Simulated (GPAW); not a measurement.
# Screening of a field by Ti2CCl2 MXene monolayer, part 2 of 2

Aim: the dipole that a field along the normal induces in Ti2CCl2 MXene monolayer.

GPAW 26.7.0; GPAW, PAW setups; layer in a repeated cell with vacuum, relaxation of atoms and in-plane cell (the session's first sound run).

So far. Step 5 (Field on): The dipole is now -0.0345 e Å, against -1.0e-4 in the run without a field. Step 8 (In a field): The dipole is now 0.0345 e Å, against -1.0e-4 in the run without a field.

### 9. Field on

Contents of run.py:

```python
import json
import numpy as np
from ase import Atoms
from gpaw import GPAW, PW
from gpaw.external import ConstantElectricField

slab = Atoms(
    ['Cl', 'Ti', 'C', 'Ti', 'Cl'],
    positions=[
        [-0.00000, 1.86523, 9.00000],
        [1.61534, 0.93261, 10.68378],
        [-0.00000, 0.00000, 11.77440],
        [-0.00000, 1.86523, 12.86501],
        [1.61534, 0.93261, 14.54879]],
    cell=[[3.23068, -0.0, 0.0], [-1.61534, 2.79785, 0.0], [0.0, 0.0, 23.5488]],
    pbc=[True, True, False])

slab.calc = GPAW(mode=PW(500), xc='PBE', kpts={'size': (12, 12, 1), 'gamma': True},
                 occupations={'name': 'fermi-dirac', 'width': 0.05}, nbands='160%',
                 convergence={'density': 1e-05}, maxiter=200,
                 poissonsolver={'dipolelayer': 'xy'},
                 external=ConstantElectricField(0.2, [0, 0, 1]),
                 symmetry={'tolerance': 1e-3}, txt='slab.txt')
result = {}
energy = slab.get_potential_energy()
fermi = slab.calc.get_fermi_level()
v = slab.calc.get_electrostatic_potential().mean((0, 1)) - fermi
n = slab.calc.get_pseudo_density().mean((0, 1))
L = slab.cell[2, 2]
z = np.arange(len(v)) * L / len(v)
low, high = slab.positions[:, 2].min(), slab.positions[:, 2].max()
below, above = np.interp([low - 6.8, high + 6.8], z, v)
slopes = [np.interp(x, z, np.gradient(v, z)) for x in (low - 6.8, high + 6.8)]
eps = np.array([[slab.calc.get_eigenvalues(k, s) for k in range(len(slab.calc.get_ibz_k_points()))]
                for s in range(slab.calc.get_number_of_spins())]) - fermi
top, bottom = eps[eps < 0].max(), eps[eps > 0].min()
dipole = slab.get_dipole_moment()[2]
print(f'energy {energy:.4f} eV, Fermi level {fermi:.4f} eV, dipole {dipole:.5f} e A')
print(f'potential 6.8 A off the faces, from the Fermi level: lower {below:.4f} eV, upper {above:.4f} eV')
print(f'slope of the potential there: lower {slopes[0]:.5f}, upper {slopes[1]:.5f} eV/A')
print(f'nearest levels on the mesh: {top:.4f} and {bottom:.4f} eV')
print('magnetic moment', round(slab.get_magnetic_moment(), 3))
result.update(energy=energy, fermi=fermi, dipole=dipole, below=below, above=above, slopes=slopes, edges=[top, bottom],
              z=z.tolist(), v=v.tolist(), n=n.tolist(), positions=slab.positions.tolist(),
              forces=slab.get_forces(apply_constraint=False).tolist(), moments=slab.get_magnetic_moments().tolist())
json.dump(result, open('result.json', 'w'))
```

Command:

```bash
OMP_NUM_THREADS=1 OPENBLAS_NUM_THREADS=1 python run.py
```

Elapsed: 2.6 min, on 1 thread of AMD EPYC 9B45 (Zen 5), shared host; peak memory 0.6 GiB.

The dipole is now 0.0691 e Å, against -1.0e-4 in the run without a field.

### 10. In a field

run.py, as its differences from that of step 9:

```diff
@@ -21,3 +21,3 @@
                  poissonsolver={'dipolelayer': 'xy'},
-                 external=ConstantElectricField(0.2, [0, 0, 1]),
+                 external=ConstantElectricField(0.3, [0, 0, 1]),
                  symmetry={'tolerance': 1e-3}, txt='slab.txt')
```

Elapsed: 2.6 min, on 1 thread; peak memory 0.6 GiB.

Electrostatic potential energy of an electron (without an applied field's), less the Fermi level, planar mean against z:

| z (Å) | electrostatic potential energy of an electron (without an applied field's), less the Fermi level, planar mean (eV) |
| --- | --- |
| 0.0 | 4.62 |
| 0.5 | 5.66 |
| 1.0 | 5.66 |
| 1.5 | 5.66 |
| 2.0 | 5.66 |
| 2.5 | 5.66 |
| 3.0 | 5.66 |
| 3.5 | 5.66 |
| 4.0 | 5.66 |
| 4.5 | 5.66 |
| 5.0 | 5.66 |
| 5.5 | 5.66 |
| 6.0 | 5.66 |
| 6.5 | 5.65 |
| 7.0 | 5.60 |
| 7.5 | 5.34 |
| 8.0 | 3.97 |
| 8.5 | -3.24 |
| 9.0 | -17.8 |
| 9.5 | -5.84 |
| 10.0 | -4.66 |
| 10.5 | -14.4 |
| 11.0 | -12.1 |
| 11.5 | -8.71 |
| 12.0 | -9.49 |
| 12.5 | -11.6 |
| 13.0 | -15.9 |
| 13.5 | -6.29 |
| 14.0 | -6.21 |
| 14.5 | -19.3 |
| 15.0 | -6.41 |
| 15.5 | 1.71 |
| 16.0 | 3.26 |
| 16.5 | 3.53 |
| 17.0 | 3.58 |
| 17.5 | 3.58 |
| 18.0 | 3.59 |
| 18.5 | 3.59 |
| 19.0 | 3.59 |
| 19.5 | 3.59 |
| 20.0 | 3.59 |
| 20.5 | 3.59 |
| 21.0 | 3.59 |
| 21.5 | 3.59 |
| 22.0 | 3.59 |
| 22.5 | 3.59 |
| 23.0 | 3.59 |

The dipole is now 0.104 e Å, against -1.0e-4 in the run without a field.

### 11. The series

The members are put on one axis.

This step: induced dipole against applied field (GPAW 26.7.0).

Dipole along the normal against field:

| field (V/Å) | dipole along the normal (e·Å) |
| --- | --- |
| -0.200 | -0.0691 |
| -0.100 | -0.0345 |
| -0.050 | -0.0173 |
| 0.000 | -1.0e-4 |
| 0.050 | 0.0173 |
| 0.100 | 0.0345 |
| 0.200 | 0.0691 |
| 0.300 | 0.104 |

### 12. A changed run

One more run, with changed settings.

This step: GPAW, PAW setups; slab in vacuum (GPAW 26.7.0).

run.py, as its differences from that of step 10:

```diff
@@ -4,3 +4,2 @@
 from gpaw import GPAW, PW
-from gpaw.external import ConstantElectricField
 
@@ -17,7 +16,6 @@
 
-slab.calc = GPAW(mode=PW(500), xc='PBE', kpts={'size': (12, 12, 1), 'gamma': True},
+slab.calc = GPAW(mode=PW(500), xc='PBE', kpts={'size': (1, 1, 1), 'gamma': True},
                  occupations={'name': 'fermi-dirac', 'width': 0.05}, nbands='160%',
-                 convergence={'density': 1e-05}, maxiter=200,
+                 convergence={'density': 1e-05}, maxiter=100,
                  poissonsolver={'dipolelayer': 'xy'},
-                 external=ConstantElectricField(0.3, [0, 0, 1]),
                  symmetry={'tolerance': 1e-3}, txt='slab.txt')
```

Run time: 4.3 s. Hardware: 1 thread; peak memory 0.19 GiB.

The run finished. A setting was moved off its sound value on purpose, so it serves as a test and not as the result.

The fault put into the input: one k-point (kpts = [1, 1]).

Side by side:

| quantity | this run | sound run | difference |
| --- | --- | --- | --- |
| upper work function (eV) | 5.4444 | 4.6206 | 0.824 |
| lower work function (eV) | 5.4416 | 4.6178 | 0.824 |

One result that differs is the lower work function, 5.44 eV against 4.62 eV.

### 13. Results

* work function, both faces: 4.62 eV
* dipole along the normal: -1.0e-4 e Å
* induced dipole per field: 0.345 e Å per V/Å
* out-of-plane polarisability per area, α/(ε0 A): 6.91 Å

**Reading.** The field induces 0.345 e Å per V/Å, a polarisable thickness α/(ε0 A) of 6.91 Å beside 5.55 Å between the outermost nuclei. A perfect conductor would give the distance between its two image planes; a dielectric of thickness t gives t(1 - 1/ε). The induced dipole is linear in the field over this range. The starting lattice was a guess from atomic radii; the relaxation moved it by 4 %. The runs had no spin polarisation, so a magnetic state, which thin layers of d-metal atoms can have, wasn't tested. The layer's cell and atoms come from the relaxation; spin-orbit coupling and temperature are left out.

[Logs are printed without paths, hosts, clocks, repeated set-up lines and the standing remarks that a program may print on its own settings, such as how far it seeks lower states.]

[Hosts, paths, dates, database ids (printed as entryN), source tags and the programs' standing remarks are cut or masked in the printed files.]
